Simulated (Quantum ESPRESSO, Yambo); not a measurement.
# Beyond one shot: LiBr (honeycomb monolayer), part 2 of 2

How far does self-consistency move the gap of LiBr (honeycomb monolayer)?

Quantum ESPRESSO 7.5 and Yambo 5.3.0; PBE and many-body steps on it, plane waves. Known limits of the many-body steps: not at the basis limit; no spin-orbit coupling.

So far. Step 4 (G0W0): The gap on the mesh goes from 5.27 eV to 9.69 eV, a correction of +4.42 eV. Step 5 (evGW0, cycle 1): Against G0W0 in Yambo (6×6×1 mesh, 112 bands, screening to 108.8 eV, Godby-Needs plasmon pole), the gap moves by +0.211 eV.

## 6. evGW0, cycle 2

Level of this step: evGW0 on PBE, plane waves, norm-conserving pseudopotentials (Yambo).

The corrected levels of the last cycle go back in.

Contents of gw3.in:

```
HF_and_locXC
gw0
dyson
ppa
em1d
rim_cut
rim_w
RandQpts= 3000000
RandGvec= 100 RL
CUTGeo= "slab z"
RandGvecW= 9 RL
EXXRLvcs= 76 Ry
VXCRLvcs= 304 Ry
Chimod= "HARTREE"
% BndsRnXp
 1 | 112 |
%
NGsBlkXp= 8 Ry
% LongDrXp
 1 | 1 | 0 |
%
% GbndRnge
 1 | 112 |
%
DysSolver= "n"
ExtendOut
PPAPntXp= 27.21138 eV
% QPkrange
 1 | 7 | 8 | 14 |
%
GfnQPdb= "E < ./gw2_fix/ndb.QP"
```

On the command line:

```
OMP_NUM_THREADS=1 mpirun -n 4 yambo -F gw3.in -J gw3,gw1_W -C gw3 > gw3.log
```

What it wrote:

```text
 Yambo, version 5.3.0

 [02] CORE Variables Setup
 =========================

  [... cell, symmetries and grids as in the set-up ...]

  [02.05] Energies & Occupations
  ==============================

  [X] === General ===
  [X] Electronic Temperature                        :  0.000000  0.000000 [eV K]
  [X] Bosonic    Temperature                        :  0.000000  0.000000 [eV K]
  [X] Finite Temperature mode                       : no
  [X] El. density                                   :  0.91852E+23 [cm-3]
[...]
Sx RL components                                 :  16393

  QP @ state[ 1 ] K range                          :   1   7
  QP @ state[ 1 ] b range                          :   8  14
  GF energies kind                                 : Perdew, Burke & Ernzerhof(X)+Perdew, Burke & Ernzerhof(C)+ E < ./gw1/ndb.QP + @E Fit+ E < ./gw2_fix/
  GF WF`s kind                                     : Perdew, Burke & Ernzerhof(X)+Perdew, Burke & Ernzerhof(C)
  Xs energies kind                                 : Perdew, Burke & Ernzerhof(X)+Perdew, Burke & Ernzerhof(C)
  Xs WF`s kind                                     : Perdew, Burke & Ernzerhof(X)+Perdew, Burke & Ernzerhof(C)

 [16] Game Over & Game summary
```

This step gave:

```yaml
quasiparticle_gap_on_the_mesh: 9.908 eV
gap_of_the_density_functional_on_the_mesh: 5.271 eV
k_of_the_valence_top: 0.3333, 0.3333, 0
k_of_the_conduction_bottom: 0, 0, 0
least_direct_quasiparticle_gap_on_the_computed_points: 9.959 eV
```

Against the cycle before, the gap moves by +0.007 eV.

The program's own table gives 10.170 eV, which is too large where the input levels are shifted: this version takes Σc at the unshifted level E₀, yet steps from the shifted one. The value above is the Newton step from E₀, E₀ + Z(Σc + Σx − Vxc), rebuilt from the printed columns.

## 7. evGW, cycle 1

This step: evGW on PBE, plane waves, norm-conserving pseudopotentials.

gw4.in, as its differences from gw3.in of step 6:

```diff
@@ -30,2 +30,3 @@
 %
-GfnQPdb= "E < ./gw2_fix/ndb.QP"
+GfnQPdb= "E < ./gw1/ndb.QP"
+XfnQPdb= "E < ./gw1/ndb.QP"
```

On the command line:

```
OMP_NUM_THREADS=1 mpirun -n 4 yambo -F gw4.in -J gw4 -C gw4 > gw4.log
```

What it wrote:

```text
 Yambo, version 5.3.0

 [02] CORE Variables Setup
 =========================

  [... cell, symmetries and grids as in the set-up ...]

  [02.05] Energies & Occupations
  ==============================

  [X] === General ===
  [X] Electronic Temperature                        :  0.000000  0.000000 [eV K]
  [X] Bosonic    Temperature                        :  0.000000  0.000000 [eV K]
  [X] Finite Temperature mode                       : no
  [X] El. density                                   :  0.91852E+23 [cm-3]
[...]
Sx RL components                                 :  16393

  QP @ state[ 1 ] K range                          :   1   7
  QP @ state[ 1 ] b range                          :   8  14
  GF energies kind                                 : Perdew, Burke & Ernzerhof(X)+Perdew, Burke & Ernzerhof(C)+ E < ./gw1/ndb.QP + @E Fit
  GF WF`s kind                                     : Perdew, Burke & Ernzerhof(X)+Perdew, Burke & Ernzerhof(C)
  Xs energies kind                                 : Perdew, Burke & Ernzerhof(X)+Perdew, Burke & Ernzerhof(C)
  Xs WF`s kind                                     : Perdew, Burke & Ernzerhof(X)+Perdew, Burke & Ernzerhof(C)

 [18] Game Over & Game summary
```

This step gave:

| Quantity | Value |
| --- | --- |
| quasiparticle gap on the mesh | 10.50 eV |
| gap of the density functional on the mesh | 5.271 eV |
| k of the valence top | 0.3333, 0.3333, 0 |
| k of the conduction bottom | 0, 0, 0 |
| least direct quasiparticle gap on the computed points | 10.54 eV |

Against G0W0 in Yambo (6×6×1 mesh, 112 bands, screening to 108.8 eV, Godby-Needs plasmon pole), the gap moves by +0.812 eV.

The program's own table gives 10.689 eV, which is too large where the input levels are shifted: this version takes Σc at the unshifted level E₀, yet steps from the shifted one. The value above is the Newton step from E₀, E₀ + Z(Σc + Σx − Vxc), rebuilt from the printed columns.

## 8. evGW, cycle 2

gw5.in, as its differences from gw4.in of step 7:

```diff
@@ -30,3 +30,3 @@
 %
-GfnQPdb= "E < ./gw1/ndb.QP"
-XfnQPdb= "E < ./gw1/ndb.QP"
+GfnQPdb= "E < ./gw4_fix/ndb.QP"
+XfnQPdb= "E < ./gw4_fix/ndb.QP"
```

On the command line:

```
OMP_NUM_THREADS=1 mpirun -n 4 yambo -F gw5.in -J gw5 -C gw5 > gw5.log
```

What it wrote:

```text
 Yambo, version 5.3.0

 [02] CORE Variables Setup
 =========================

  [... cell, symmetries and grids as in the set-up ...]

  [02.05] Energies & Occupations
  ==============================

  [X] === General ===
  [X] Electronic Temperature                        :  0.000000  0.000000 [eV K]
  [X] Bosonic    Temperature                        :  0.000000  0.000000 [eV K]
  [X] Finite Temperature mode                       : no
  [X] El. density                                   :  0.91852E+23 [cm-3]
[...]
Sx RL components                                 :  16393

  QP @ state[ 1 ] K range                          :   1   7
  QP @ state[ 1 ] b range                          :   8  14
  GF energies kind                                 : Perdew, Burke & Ernzerhof(X)+Perdew, Burke & Ernzerhof(C)+ E < ./gw1/ndb.QP + @E Fit+ E < ./gw4_fix/
  GF WF`s kind                                     : Perdew, Burke & Ernzerhof(X)+Perdew, Burke & Ernzerhof(C)
  Xs energies kind                                 : Perdew, Burke & Ernzerhof(X)+Perdew, Burke & Ernzerhof(C)
  Xs WF`s kind                                     : Perdew, Burke & Ernzerhof(X)+Perdew, Burke & Ernzerhof(C)

 [18] Game Over & Game summary
```

This step gave:

| Property | Result |
| --- | --- |
| quasiparticle gap on the mesh | 10.61 eV |
| gap of the density functional on the mesh | 5.271 eV |
| k of the valence top | 0.3333, 0.3333, 0 |
| k of the conduction bottom | 0, 0, 0 |
| least direct quasiparticle gap on the computed points | 10.64 eV |

Against the cycle before, the gap moves by +0.105 eV.

The program's own table gives 10.809 eV, which is too large where the input levels are shifted: this version takes Σc at the unshifted level E₀, yet steps from the shifted one. The value above is the Newton step from E₀, E₀ + Z(Σc + Σx − Vxc), rebuilt from the printed columns.

## 9. The runs together

```
           run   mesh  bands  screening cutoff (eV)  DFT gap (eV)  gap on the mesh (eV)  direct (eV)
          G0W0  6×6×1    112                  108.8         5.271                 9.691        9.759
evGW0, cycle 1  6×6×1    112                  108.8         5.271                 9.902        9.954
evGW0, cycle 2  6×6×1    112                  108.8         5.271                 9.908        9.959
 evGW, cycle 1  6×6×1    112                  108.8         5.271                10.503       10.541
 evGW, cycle 2  6×6×1    112                  108.8         5.271                10.608       10.643
```

## 10. Summary of results

* G0W0: 9.691 eV
* evGW0, cycle 1: 9.902 eV
* evGW0, cycle 2: 9.908 eV
* evGW, cycle 1: 10.503 eV
* evGW, cycle 2: 10.608 eV
* known limits: not at the basis limit; no spin-orbit coupling

evGW0 ends at 9.91 eV, +0.22 eV from G0W0, after 2 cycles; the last moved the gap by 0.007 eV. evGW ends at 10.61 eV, +0.92 eV from G0W0, after 2 cycles; the last moved the gap by 0.105 eV, so the loop had not settled. Bands and cutoff are finite, so the gap is not at the basis limit. The miss can reach some tenths of an eV and take either sign; the mesh is an error of its own. The many-body steps are scalar-relativistic: spin-orbit coupling is not in them.

[Paths, hosts, dates, memory and timing lines, banners, echoed tables and standing remarks are left out of the program output.]

[Logs are printed without paths, hosts, clocks, repeated set-up lines and the standing remarks that a program may print on its own settings, such as how far it seeks lower states.]

[Runs of the session that timed out or met a known fault of the program may be left out.]

[Hosts, paths, dates, database ids (printed as entryN), source tags and the programs' standing remarks are cut or masked in the printed files.]
